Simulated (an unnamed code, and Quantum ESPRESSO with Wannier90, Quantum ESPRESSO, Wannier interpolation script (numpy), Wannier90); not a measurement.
**free-standing triangular Os monolayer, spacing 2.603 A: Hall conductivities by two programs**

The same cell of free-standing triangular Os monolayer, spacing 2.603 A goes through two programs. Which numbers are robust?

Program: unnamed code, and Quantum ESPRESSO with Wannier90. Level of theory: PBE, plane waves, spinors with spin–orbit coupling; Wannier interpolation. Results are calculated unless marked as measured.

This is a report of a sequence of runs, with most program output left out.

**1. The structure**

The cell holds 1 atom: 1 Os. Its edges and angles: a = 2.603 Å, b = 2.603 Å, c = 14.000 Å, α = 90.0°, β = 90.0°, γ = 120.0°. model lattice. Vacuum lies along c.

 

**2. Self-consistent run, the unnamed code**

Without spin–orbit coupling the anomalous Hall conductivity of a collinear magnet vanishes, so the run uses two-component states. It also sets the energy scale for the windows of the Wannier step. With the coupling on, the direction of the moments lowers the symmetry and decides which components may be finite. A path through the zone is solved too, as a test for the model.

Starting order: parallel moments, majority spin along (0.00, 0.00, 1.00).

input.yaml reads:

```yaml
crystal:
  lattice:
    - [2.603, 0.0, 0.0]
    - [-1.3015, 2.254264, 0.0]
    - [0.0, 0.0, 14.0]
  atoms:
    - { symbol: Os, position: [0.0, 0.0, 0.5], spin: 1.0, spin_axis: [0.0, 0.0, 1.0] }
kpoints:
  mp_grid: { grid: [9, 9, 1] }
  band_path:
    path:
      - [0.0, 0.0, 0.0]
      - [0.5000000105, -1.4e-08, 0.0]
      - [0.3333333403, 0.3333333124, 0.0]
      - [0.0, 0.0, 0.0]
    npoints: 15
scf:
  occupations: { method: fermi_dirac, width: 0.05 }
  n_extra_bands: 12
  max_iter: 120
hamiltonian:
  xc: pbe
  pseudopotentials: { kind: nc_fr }
magnetization:
  noncollinear: true
  spin_orbit: true
basis:
  ecutwfc: 810.0
output:
  write_bands: true
  eigenvalues: true
checkpoint:
  write: ck
```

Launch:

```sh
$ dft run input.yaml --threads 2 --pin off --max-ram 6144MiB --backend cpu --events-out ev --progress --plain --runs-dir out
```

Wall time 33 s (2 threads of Arm Neoverse V2, shared host); peak memory 0.58 GiB; 65 s of CPU time.

Numbers from this step:

- Fermi energy: -0.5830 eV
- magnetization: 0.7207 μB

The run ends ferromagnetic, in the typed pattern.

The cutoff lies under the one recommended for these potentials, to save time; total energies need not be converged at it.

**3. The Wannier set**

The dense sums are done on a tight-binding model made from this coarse mesh. The frozen window covers the Fermi energy, where the model has to be best; the outer window reaches high to give the trial orbitals states to project on.

Trial orbitals: Os 6s, Os 6p and Os 5d (18 spinor functions). The windows are counted from the Fermi energy of the run before: outer to 38.0 eV above it, frozen to 3.0 eV.

input.yaml, the sections that differ from step 2:

```yaml
kpoints:
  mp_grid: { grid: [9, 9, 1] }
checkpoint:
  read: ck
  post_process_only: true
output:
  wannier:
    kmesh: [6, 6, 1]
    projections:
      - { species: Os, l: s, shell: 6 }
      - { species: Os, l: p, shell: 6 }
      - { species: Os, l: d, shell: 5 }
    seedname: w
    disentanglement: { window: [-8.48, 37.42], frozen_window: [-8.48, 2.42] }
# crystal, scf, hamiltonian, magnetization, basis: as in step 2
```

Run time: 80 s. Hardware: 2 threads; peak memory 0.91 GiB; 2.6 min of CPU time.

The run warns that some states missed the solver's threshold; the test on the path below shows whether that reached the model.

The run wrote the overlaps, projections and energies for the next step.

**4. Interpolation on dense meshes**

Now the model is summed over the zone. Several meshes show the convergence; the finer ones use the symmetry of the state to skip equivalent points.

A script picks the subspace from the projections, lowers the spread by a short descent, and takes spin and orbital operators from the orthonormalised projections. Pairs of states closer than 0.02 eV are damped in the spin and orbital sums (the key broadening serves the optics alone). Meshes are rounded to multiples of the Wannier mesh, and the results are averaged over the point group, which imposes its zeros and equalities. The tops of the windows are set anew from the energies on the Wannier mesh. The cell holds 14.0 Å along the normal, vacuum included. Logs give S/cm of that cell; tables and results give the sheet's conductance, and components with a current or field along the normal have no meaning. The axis is that of the majority spin, which the programs print as a positive magnetization.

berry.in reads:

```
seed = w
model = projections
fermi_energy = -0.58296
temperature = 100
threads = 2
electrons = 8
moments = -0.000 -0.000 0.511
meshes = 72 72 1  156 156 1  234 234 1
reduce_mesh = true
outer_window = -8.48 37.05
frozen_window = -8.48 2.42
subspace_iterations = 15
spread_steps = 150
start = atomic
broadening = 0.1
plane = -0.5 -0.5 -0.0  1 0 0  0 1 0
plane_points = 61
node_window = 0.2
node_mesh = 14
tight_binding_limit = true
bands_file = bands.tsv
path = 0 0 0  0.50000001 -1.4e-08 0  0.33333334 0.33333331 0  0 0 0
check_window = 1.5
```

Launch:

```sh
$ python berry.py berry.in
```

Elapsed: 8.2 s, on 2 threads; peak memory 0.27 GiB.

Counting electrons on the dense mesh moves the Fermi energy by +86 meV from the typed one; the mesh and smearing of the self-consistent run and the miss of the model all enter. All sums of the script use the moved value.

The model follows the run's bands within 1.5 eV of the Fermi energy to 24 meV r.m.s. and 118 meV at worst, inside the 50 and 400 meV that were set as limits.

On the meshes from coarse to fine the Hall conductance at 100 K reads 0.124, 0.282 and 0.285 e²/h. The last step changes it by about 1 %.

On the meshes from coarse to fine the spin Hall component z:xy at 100 K reads 0.708, 0.763 and 0.765 (hbar/e) e²/h. The last step changes it by under 1 %, so at the Fermi energy the sum has settled for this model.

T = 100 K, mesh [234, 234, 1]. Table of anomalous Hall conductivity, xy by shift of the Fermi energy, zero at the neutral filling:

shift of the Fermi energy (eV), anomalous Hall conductivity, xy (e²/h) and a bar from the least value:
```
    -1.50      -0.69 #######
    -1.35      -1.11 #####
    -1.20      -1.58 #
    -1.05      -1.67 #
    -0.95      -1.62 #
    -0.80      -0.23 ###########
    -0.65       1.39 ######################
    -0.50       2.11 ###########################
    -0.35       2.07 ##########################
    -0.20       2.59 ##############################
    -0.05       0.89 ##################
     0.00       0.28 ##############
     0.05      -0.05 ############
     0.20      -0.64 ########
     0.35      -0.50 #########
     0.50      -0.70 #######
     0.65      -1.03 #####
     0.80      -1.10 #####
     0.95       1.06 ###################
     1.05      -0.52 #########
     1.20      -1.77 
     1.35      -1.32 ###
     1.50      -0.97 ######
```

T = 100 K, mesh [234, 234, 1]. Spin Hall conductivity, z:xy against shift of the Fermi energy, zero at the neutral filling:

```csv
shift of the Fermi energy (eV),"spin Hall conductivity, z:xy ((hbar/e) e²/h)"
-1.50,-0.797
-1.40,-0.665
-1.35,-0.587
-1.25,-0.335
-1.20,-0.177
-1.10,0.093
-1.00,0.428
-0.95,0.334
-0.85,0.176
-0.75,0.06
-0.70,0.08
-0.60,0.189
-0.55,0.269
-0.45,0.534
-0.35,0.932
-0.30,1.17
-0.20,1.62
-0.10,1.31
-0.05,1.01
0.00,0.765
0.05,0.63
0.10,0.509
0.20,0.391
0.30,0.312
0.35,0.249
0.45,0.116
0.55,-0.059
0.60,-0.18
0.70,-0.435
0.75,-0.497
0.85,-0.566
0.95,-0.214
1.00,-0.13
1.10,-0.055
1.20,-0.019
1.25,-0.003
1.35,-0.009
1.40,0.001
1.50,0.136
```

**5. Self-consistent run, Quantum ESPRESSO**

The second program starts from the same cell and the same pattern of moments (typed as fractions of the valence charge, somewhat larger).

Starting order: parallel moments, majority spin along (0.00, 0.00, 1.00).

scf.in reads:

```
&control
  calculation = 'scf', prefix = 'w', outdir = './tmp', pseudo_dir = './pseudo'
/
&system
  ibrav = 0, nat = 1, ntyp = 1
  ecutwfc = 63
  occupations = 'smearing', smearing = 'fd', degauss = 0.003675
  nbnd = 29
  noncolin = .true., lspinorb = .true.
  starting_magnetization(1) = 0.094, angle1(1) = 0.0000, angle2(1) = 0.0000
/
&electrons
  conv_thr = 1e-09, mixing_beta = 0.4, mixing_mode = 'plain', electron_maxstep = 100
/
CELL_PARAMETERS angstrom
 2.60300000 0.00000000 0.00000000
 -1.30150000 2.25426400 0.00000000
 0.00000000 0.00000000 14.00000000
ATOMIC_SPECIES
 Os 1.0 Os.upf
ATOMIC_POSITIONS crystal
 Os 0.00000000 0.00000000 0.50000000
K_POINTS automatic
 9 9 1 0 0 0
```

Launch:

```sh
$ OMP_NUM_THREADS=1 mpirun -n 2 pw.x -nk 2 -in scf.in > scf.out
```

Read from the output:

- Fermi energy: -0.5761 eV
- magnetization: 0, 0, 0.69 μB
- absolute magnetization: 0.7 μB

The run ends ferromagnetic, in the typed pattern.

**6. Non-self-consistent run**

This interface needs every point of a uniform mesh, without symmetry, and many empty states for the outer window.

nscf.in reads:

```
&control
  calculation = 'nscf', prefix = 'w', outdir = './tmp', pseudo_dir = './pseudo', verbosity = 'low'
/
&system
  ibrav = 0, nat = 1, ntyp = 1
  ecutwfc = 63
  occupations = 'smearing', smearing = 'fd', degauss = 0.003675
  nbnd = 89
  noncolin = .true., lspinorb = .true.
  starting_magnetization(1) = 0.094, angle1(1) = 0.0000, angle2(1) = 0.0000
  nosym = .true., noinv = .true.
/
&electrons
  conv_thr = 1e-09, mixing_beta = 0.4, mixing_mode = 'plain', electron_maxstep = 100, diago_full_acc = .true.
/
CELL_PARAMETERS angstrom
 2.60300000 0.00000000 0.00000000
 -1.30150000 2.25426400 0.00000000
 0.00000000 0.00000000 14.00000000
ATOMIC_SPECIES
 Os 1.0 Os.upf
ATOMIC_POSITIONS crystal
 Os 0.00000000 0.00000000 0.50000000
K_POINTS crystal
36
 0.0000000000 0.0000000000 0.0000000000 0.02777778
 0.0000000000 0.1666666667 0.0000000000 0.02777778
 0.0000000000 0.3333333333 0.0000000000 0.02777778
 ... (the rest of the uniform mesh)
```

Launch:

```sh
$ OMP_NUM_THREADS=1 mpirun -n 2 pw.x -nk 2 -in nscf.in > nscf.out
```

**7. The interface to Wannier90**

Overlaps between neighbouring points give spreads and the position operator; the spin matrices serve the spin current.

pw2wan.in reads:

```
&inputpp
  outdir = './tmp', prefix = 'w', seedname = 'w'
  write_mmn = .true., write_amn = .true., write_spn = .true., spn_formatted = .true.
/
```

Launch:

```sh
$ OMP_NUM_THREADS=1 mpirun -n 2 pw2wannier90.x -in pw2wan.in > pw2wannier90.out
```

**8. Wannier90**

The subspace is chosen for smoothness across the zone with the frozen states kept; with no localisation steps the functions are the projections of the trial orbitals on that subspace.

w.win reads:

```
num_wann = 18
num_bands = 81
exclude_bands = 1-8
dis_win_max = 32.37
dis_froz_max = 2.42
dis_num_iter = 100
dis_conv_tol = 1e-7
dis_mix_ratio = 0.8
num_iter = 0
conv_tol = 1e-6
conv_window = 4
num_print_cycles = 50
guiding_centres = true
spinors = true
spn_formatted = true
write_u_matrices = true
begin projections
f=0.000000,0.000000,0.500000:s;p;d
end projections
begin unit_cell_cart
ang
 2.60300000 0.00000000 0.00000000
 -1.30150000 2.25426400 0.00000000
 0.00000000 0.00000000 14.00000000
end unit_cell_cart
begin atoms_frac
Os 0.00000000 0.00000000 0.50000000
end atoms_frac
mp_grid = 6 6 1
begin kpoints
 0.0000000000 0.0000000000 0.0000000000
 0.0000000000 0.1666666667 0.0000000000
 0.0000000000 0.3333333333 0.0000000000
 ... (the rest of the uniform mesh)
end kpoints
```

Launch:

```sh
$ OMP_NUM_THREADS=1 mpirun -n 2 wannier90.x w > wannier90.out
```

Wannier90's subspace iteration was stopped at its cap, which is common practice; the check of the interpolation is the first test of the model.

Read from the output:

```yaml
gauge_invariant_spread: 17.27 Å²
diagonal_spread: 8.80e-4 Å²
off_diagonal_spread: 11.38 Å²
total_spread: 28.65 Å²
```

Interpolated by postw90 (geninterp) along a path through the zone, the model misses the run's bands near the Fermi energy by 29 meV r.m.s. (128 meV at most).

**9. Interpolation on dense meshes**

The same sums are made on Wannier90's model.

A script takes Wannier90's subspace and gauge as they are, with no iterations of its own, and reads the exact spin matrices. Pairs of states closer than 0.02 eV are damped in the spin and orbital sums (the key broadening serves the optics alone). Meshes are rounded to multiples of the Wannier mesh, and the results are averaged over the point group, which imposes its zeros and equalities. The cell holds 14.0 Å along the normal, vacuum included. Logs give S/cm of that cell; tables and results give the sheet's conductance, and components with a current or field along the normal have no meaning. The axis is that of the majority spin, which the programs print as a positive magnetization.

berry.in reads:

```
seed = w
model = wannier90
reduce_mesh = true
fermi_energy = -0.57612
temperature = 100
threads = 2
electrons = 8
moments = 0.000 -0.000 0.529
meshes = 72 72 1  156 156 1  234 234 1
outer_window = -8.53 32.37
frozen_window = -8.53 2.42
broadening = 0.2
plane = -0.5 -0.5 -0.0  1 0 0  0 1 0
plane_points = 61
node_window = 0.2
node_mesh = 14
```

Launch:

```sh
$ python berry.py berry.in
```

The job ended after 5.2 s (2 threads; peak memory 0.2 GiB).

Counting electrons on the dense mesh moves the Fermi energy by +86 meV from the typed one; the mesh and smearing of the self-consistent run and the miss of the model all enter. All sums of the script use the moved value.

The model follows the run's bands within 1.5 eV of the Fermi energy to 29 meV r.m.s. and 128 meV at worst, inside the 50 and 400 meV that were set as limits.

On the meshes from coarse to fine the Hall conductance at 100 K reads -0.020, 0.096 and 0.124 e²/h. The last step changes it by about 23 %, so the sum is not converged.

On the meshes from coarse to fine the spin Hall component z:xy at 100 K reads 0.689, 0.736 and 0.752 (hbar/e) e²/h. The last step changes it by about 2 %, so at the Fermi energy the sum has settled for this model.

**10. The two chains compared**

Potentials: norm-conserving in the unnamed code, norm-conserving in Quantum ESPRESSO (the same PseudoDojo files). Cutoffs 810 and 857.2 eV, self-consistent meshes 9×9×1 and 9×9×1, smearing 0.05 and 0.05 eV.

```csv
quantity,unnamed code,Quantum ESPRESSO
"Hall conductivity, xy (e²/h)",0.285,0.124
spin Hall conductivity ((hbar/e) e²/h),0.765,0.752
"miss along the path near the Fermi energy, r.m.s. (eV)",0.02351,0.0287
```

The runs together. The anomalous Hall conductivity by shift of the Fermi energy, zero at the neutral filling:

```csv
shift of the Fermi energy (eV),unnamed code (e²/h),Quantum ESPRESSO (e²/h)
-1.50,-0.687,-0.647
-1.40,-0.967,-0.984
-1.30,-1.23,-1.27
-1.20,-1.58,-1.65
-1.10,-1.68,-1.85
-1.00,-2.05,-1.95
-0.90,-0.913,-0.635
-0.80,-0.233,-0.029
-0.65,1.39,1.47
-0.55,2.00,2.01
-0.45,2.14,2.02
-0.35,2.07,1.94
-0.25,2.53,2.58
-0.15,2.36,2.28
-0.05,0.89,0.671
0.00,0.285,0.124
0.05,-0.046,-0.211
0.15,-0.494,-0.603
0.25,-0.723,-0.804
0.35,-0.504,-0.733
0.45,-0.69,-0.691
0.55,-0.762,-0.799
0.65,-1.03,-0.784
0.80,-1.10,-0.507
0.90,0.957,1.27
1.00,0.679,0.208
1.10,-1.14,-1.22
1.20,-1.77,-1.76
1.30,-1.64,-1.51
1.40,-1.06,-0.996
1.50,-0.966,-0.942
```

**11. Summary of results**

* Hall conductivity, xy, the unnamed code: 0.285 e²/h
* Hall conductivity, xy, Quantum ESPRESSO: 0.124 e²/h
* spin Hall conductivity, the unnamed code: 0.765 (hbar/e) e²/h
* spin Hall conductivity, Quantum ESPRESSO: 0.752 (hbar/e) e²/h

In words: The Hall conductivities, 0.285 and 0.124, differ by 56 % of the larger, more than the last mesh step of either sum. The cause can lie in the models or in the self-consistent states themselves; these runs don't tell which. The spin Hall conductivities, 0.765 and 0.752, differ by 1.7 % of the larger. In doubt for the unnamed code: the Hall value (on a common mesh the model from a second program gives 0.124 against 0.285 for one component). A shift of the Fermi energy by ±0.1 eV moves the largest component of the unnamed-code model between -0.351 and 1.66 e²/h, so doping, disorder or another functional can change it much. The curve is so steep there that the model's miss of 24 meV alone stands for about 0.22 e²/h. In doubt for Quantum ESPRESSO: the Hall value (not converged in the mesh). Over the scan the two curves (xy) lie furthest apart at a shift of 0.85 eV (0.224 against 1.02), which is 30 % of the larger curve's peak. Both models are summed by one script on like meshes, so this tests the states and the Wannier functions, not the sum. The spin operators differ too: projected for the unnamed code, exact for Quantum ESPRESSO. The self-consistent runs give net moments of 0.72 and 0.69 μB a cell. In the results only the spin Hall component with the spin along the moments is given; where spin–orbit splittings are small, it also hangs on the damping of close pairs (0.02 eV here). Only the intrinsic part is computed; wherever there are carriers, scattering adds side-jump and skew parts of either sign. The typed magnetic state was kept; it was not shown to be the lowest, and a real sample may order otherwise. The atoms were not relaxed.

[Logs and program files are shortened in this print: banners, set-up blocks, solver, clock and traceback lines can be left out without a mark of their own.]

[Logs are printed without paths, hosts, clocks, repeated set-up lines and the standing remarks that a program may print on its own settings, such as how far it seeks lower states.]

[Hosts, paths, dates, database ids (printed as entryN), source tags and the programs' standing remarks are cut or masked in the printed files.]

[Where a cell is said to come from a database of computed structures, the database is the Materials Project.]

[Lattice constants of own cells that a recipe calls measured were typed without a cited source.]

[This study's Quantum ESPRESSO runs used version 7.5.]
